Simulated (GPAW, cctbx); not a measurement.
# SrBeSbI: deformation density and structure factors from DFT

Question: by how much does bonding change the X-ray structure factors of SrBeSbI, how firmly does DFT give the change, and what does a routine refinement make of it?

The start was made by putting kin elements into a known structure type; the compound need not exist, or be stable, in this form. All numbers below are calculated.

## Step 1: Relax the structure

The density hangs on the geometry, so cell and atoms are relaxed first, with the symmetry held. The cutoff is set higher than for the density because stress converges slowly with plane waves.

Settings: GPAW 26.7.0, PBE, 570 eV, 4×4×2 k-points (along the axes of the calculation cell), Fermi–Dirac width 0.1 eV, BFGS to 0.03 eV/Å.

```text
cell
1.0
     5.261000000    0.000000000    0.000000000
     0.000000000    5.261000000    0.000000000
     0.000000000    0.000000000   11.250000000
I Sb Sr Be
2 2 2 2
Direct
0.000000000 0.000000000 0.000000000
0.500000000 0.500000000 0.000000000
0.500000000 0.000000000 0.686200000
0.000000000 0.500000000 0.313800000
0.500000000 0.000000000 0.140100000
0.000000000 0.500000000 0.859900000
0.000000000 0.000000000 0.500000000
0.500000000 0.500000000 0.500000000
```

```console
$ OMP_NUM_THREADS=1 mpirun -n 4 gpaw python run.py > gpaw.log
```

```text
BFGS:    0      -21.522987        2.467699
BFGS:    1      -21.781887        2.335050
BFGS:    2      -22.800048        1.777563
BFGS:    3      -23.673015        1.414225
...
BFGS:   24      -26.960677        0.053525
BFGS:   25      -26.962065        0.042899
BFGS:   26      -26.963462        0.022076
cell  4.9755 4.9755 9.4560  90.00 90.00 90.00
volume 234.091 A^3, largest force 0.026 eV/A, largest stress 0.09 GPa
```

The cell moved far, while the k-mesh and basis were chosen for the start, so the final shape may be somewhat biased.

After 26 steps the volume has changed by -24.8 % and the energy by -5.440 eV; the largest stress left is 0.09 GPa. It took 11 min on 4 cores of Arm Neoverse V2 (shared host), peak memory 1.6 GiB.

Relaxed structure: P4/nmm (no. 129, origin choice 1), a = 4.9755 Å, b = 4.9755 Å, c = 9.4560 Å, α = 90.00°, β = 90.00°, γ = 90.00°.

```
atom  mult.    x  y       z
  I1      2    0  0       0
 Sb1      2  1/2  0  0.6047
 Sr1      2  1/2  0  0.2298
 Be1      2    0  0     1/2
```

## Step 2: Density and charge transfer

X-rays see the whole electron density, so the PAW density is rebuilt with its core regions. Subtracting spherical free atoms from the same code cancels the cores and leaves the deformation density Δρ, the part due to bonding.

Settings: PBE, 450 eV, 5×5×3 k-points (along the axes of the calculation cell), Fermi–Dirac width 0.1 eV; primitive cell of 8 atoms.

```console
$ OMP_NUM_THREADS=1 mpirun -n 4 gpaw python run.py > gpaw.log
```

```text
|iter:   1|       0s |  -26.823294 | +0.25 |       |
|iter:   2|       1s |  -26.875879 | -1.08 | -1.39 |
|iter:   3|       2s |  -26.775544 | -1.92 | -1.45 |
...
|iter:  10|       9s |  -26.769888c| -6.73 | -4.74c|
|iter:  11|      10s |  -26.769887c| -7.32 | -5.48c|
|iter:  12|      11s |  -26.769887c| -7.75c| -6.06c|
```

```text
grid (50, 50, 96)  electrons 292.000  moved by bonding 1.239 e
deformation density beyond 0.5 A of the nuclei: max 0.048, min -0.055 e/A^3
atom        x       y       z   Voronoi charge  moment
I 1    0.0000  0.0000  0.0000     -0.083       0.00
I 2    0.5000  0.5000  0.0000     -0.083       0.00
Sb3    0.5000  0.0000  0.6047     -0.132       0.00
Sb4    0.0000  0.5000  0.3953     -0.132       0.00
Sr5    0.5000  0.0000  0.2298      0.205       0.00
Sr6    0.0000  0.5000  0.7702      0.205       0.00
Be7    0.0000  0.0000  0.5000      0.011       0.00
Be8    0.5000  0.5000  0.5000      0.011       0.00
mean inner potential of superposed free atoms 15.175 V
total magnetic moment 0.000 muB
```

Deformation density in a plane through the shortest contact of the Sb atom at the origin, in 0.01 e/Å³ (clipped at ±99); x from -1.6 to 4.3 Å, y from 2.4 down to -2.4 Å:

```text
 -3  -3  -2  -1  -1  -1   0   2   2   0  -2  -2  -1  -1  -1  -1
  .  -3  -1   0   0   0   0   0  -1  -2  -2  -1  -1  -1  -1  -2
  .  -1   1   2   2   2   2   1  -1  -1  -1  -1  -1  -1  -1  -2
  0   3   4   2   2   2   3   2   0  -1  -2  -2  -1  -1  -1  -2
  2   4   3  -1  -2  -2   1   2   1  -1  -3  -3  -3  -2  -1  -1
  3   3   0  -2   .  -3  -2   3   3  -1   0   .  -2  -3  -2  -1
  2   2   0   .   .   .  -1   3   4   1   .   .   .  -2   0   1
  1   1   1  -1   .  -2   0   4   4   0   0   .   1   1   2   2
  0   1   1   1   1   0   1   3   2  -1  -3  -2   1   4   4   1
  0   0   1   1   1   1   1   1   1   0  -1   0   3   4   1  -2
  0   0   0   0   1   1   0   0   0   0   0   1   3   2  -1   .
 -1  -1   0   0   0   0   0   0  -1  -1   0   1   2   1   0   .
 -1  -1  -1  -1  -1   0   0   0  -1  -1  -1   0   1   1   1   0
```

Atoms in or within 0.15 Å of the plane: Sb (0.0, 0.0), Be (2.7, 0.0) Å. Dots mark points within about 0.45 Å of a nucleus; large values next to them are atomic features.

Sb gains most (-0.13 e) and Sr loses most (+0.20 e), which isn't the order of electronegativity: valence and coordination count too, and Voronoi cells cut space at the midplane whatever the atoms' sizes. Such charges fall far short of formal ones, since overlapping free atoms already put density on their neighbours. Along the shortest contact from the Sb atom at the map's origin, Sb–Be at 2.68 Å, Δρ is +0.04 e/Å³ at the midpoint: little piles up between the atoms. At the midpoints of other shortest contacts it is +0.02 (I–Sr, 3.30 Å) e/Å³. Point values carry grid noise of about 0.01 e/Å³. The run needed 12 iterations, 17 s.

## Step 3: Structure factors

The Fourier components of Δρ, added to those of the free atoms, give the static X-ray structure factors; the Mott–Bethe relation turns them into the Fourier components V of the potential that fast electrons feel.

```text
static structure factors of the conventional cell: F in electrons, V (Mott-Bethe) in volts
   h  k  l      d  |F| table  |F| free   |F| DFT   change   |V| free  |V| DFT  change %
   0  0  1  9.4560    26.720    26.723    26.669   -0.053     0.349    0.443     26.8
   0  0  2  4.7280    60.958    60.904    61.405    0.502     2.285    2.065     -9.6
   1  0  1  4.4032    10.312    10.427    10.379   -0.048     0.978    0.997      1.9
   1  1  0  3.5182    56.543    56.559    56.591    0.032     1.804    1.796     -0.4
   1  0  2  3.4274   102.028   102.079   102.278    0.199     3.615    3.569     -1.3
   1  1  1  3.2974   147.711   147.744   147.983    0.239     4.542    4.491     -1.1
   0  0  3  3.1520    95.995    96.013    96.037    0.024     2.683    2.679     -0.2
   1  1  2  2.8225   130.776   130.847   131.003    0.156     4.840    4.816     -0.5
   1  0  3  2.6627   133.370   133.374   133.229   -0.146     4.302    4.322      0.5
   2  0  0  2.4878   230.372   230.441   230.431   -0.011     7.460    7.461      0.0
   2  0  1  2.4059    23.095    23.117    23.221    0.104     0.431    0.419     -2.7
   0  0  4  2.3640    68.449    68.478    68.467   -0.012     2.503    2.504      0.1
   1  1  3  2.3476    69.391    69.415    69.466    0.051     1.811    1.805     -0.3
   2  0  2  2.2016    49.151    49.252    49.019   -0.233     1.601    1.623      1.4
```

The largest X-ray change is +0.50 e on 002, 0.8 % of |F|. For electrons V goes as (Z − F)/g², so a change of F counts against Z − F, which is small at low angle and wherever the atoms' terms cancel: |V| of 001 moves by +26.8 % (0.35 to 0.44 V) against -0.2 % in |F|. The last three rows still change by up to 0.23 e; the table stops while the angles are still low. The tabulated Hartree–Fock atoms differ from the free DFT atoms by up to 0.12 e, so the choice of reference atom matters too.

## Step 4: How cheap can the run be?

Cutoff and k-mesh: one is changed at a time, to find what the result needs.

```csv
run,ΔF 002 (e),ΔF 111 (e),ΔF 102 (e),q(Sb) (e),moved (e),time
450 eV 5×5×3,+0.502,+0.239,+0.199,-0.132,1.239,17 s
250 eV 5×5×3,+0.500,+0.236,+0.194,-0.133,1.323,9 s
350 eV 5×5×3,+0.501,+0.237,+0.197,-0.130,1.256,14 s
750 eV 5×5×3,+0.502,+0.239,+0.199,-0.133,1.246,29 s
450 eV 2×2×1,+0.554,+0.207,+0.154,-0.106,1.205,8.3 s
450 eV 3×3×2,+0.511,+0.197,+0.195,-0.115,1.217,11 s
```

Within 0.01 e of the base on all three: 250 eV 5×5×3, 350 eV 5×5×3 and 750 eV 5×5×3. The largest error, 0.052 e, comes with 450 eV 2×2×1. Times are from shared hosts.

## Step 5: What a spherical-atom refinement makes of it

Routine crystallography fits spherical atoms. To see the bias, intensities are simulated from tabulated atoms plus the DFT change ΔF, so that bonding alone can misfit (10514 reflections of the full sphere, merged to the counts below, to 0.45 Å, 1 % proportional noise plus counting noise, assumed isotropic U as listed, Δρ smeared by the mean U) and refined with cctbx over different ranges.

| range | data | R1 | GooF | U I1 (true 0.0074) | U Sb1 (true 0.0075) | U Sr1 (true 0.0084) | U Be1 (true 0.0153) | largest shift (Å) | Δρ max, min (e/Å³) |
| --- | --- | --- | --- | --- | --- | --- | --- | --- | --- |
| all data | 834 | 0.0044 | 0.95 | 0.0074 | 0.0075 | 0.0084 | 0.0156 | 0.0001 | 0.46, -0.26 |
| low resolution, d > 0.84 | 152 | 0.0030 | 0.94 | 0.0073 | 0.0074 | 0.0084 | 0.0146 | 0.0002 | 0.14, -0.10 |
| high order, d < 0.75 | 624 | 0.0054 | 0.96 | 0.0074 | 0.0075 | 0.0084 | 0.0157 | 0.0001 | 0.36, -0.30 |
| occupancies free, d > 0.7 | 248 | 0.0032 | 0.91 | 0.0074 | 0.0075 | 0.0084 | 0.0161 | 0.0001 | 0.15, -0.13 |

With all data GooF is 0.95, so at this noise the bonding hardly shows; the top residual peak lies 2.32 Å from Sr and 2.49 Å from I. No U is off by more than 3 s.u. at low resolution. With I1 held at 1 and the scale free, the other occupancies refine to Sb1 1.000(0.001), Sr1 0.999(0.001) and Be1 1.015(0.013), within three s.u. of full.

## Step 6: Answer

Bonding moves 1.24 e in the primitive cell of SrBeSbI and changes the structure factors of the conventional cell in the table above by at most 0.50 e (002, 0.8 %). The shortest bond, Sb–Be, has Δρ = +0.04 e/Å³ at its midpoint. Within 0.01 e of the base on all three: 250 eV 5×5×3, 350 eV 5×5×3 and 750 eV 5×5×3. The largest error, 0.052 e, comes with 450 eV 2×2×1. With all data GooF is 0.95, so at this noise the bonding hardly shows. Limits: static density, frozen cores, no spin–orbit coupling.

[Outputs are excerpts: Python notices, other lines and further rows are left out; steps that failed or that the build refused (PBEsol, TPSS) are not shown.]

[Logs are printed without paths, hosts, clocks, repeated set-up lines and the standing remarks that a program may print on its own settings, such as how far it seeks lower states.]
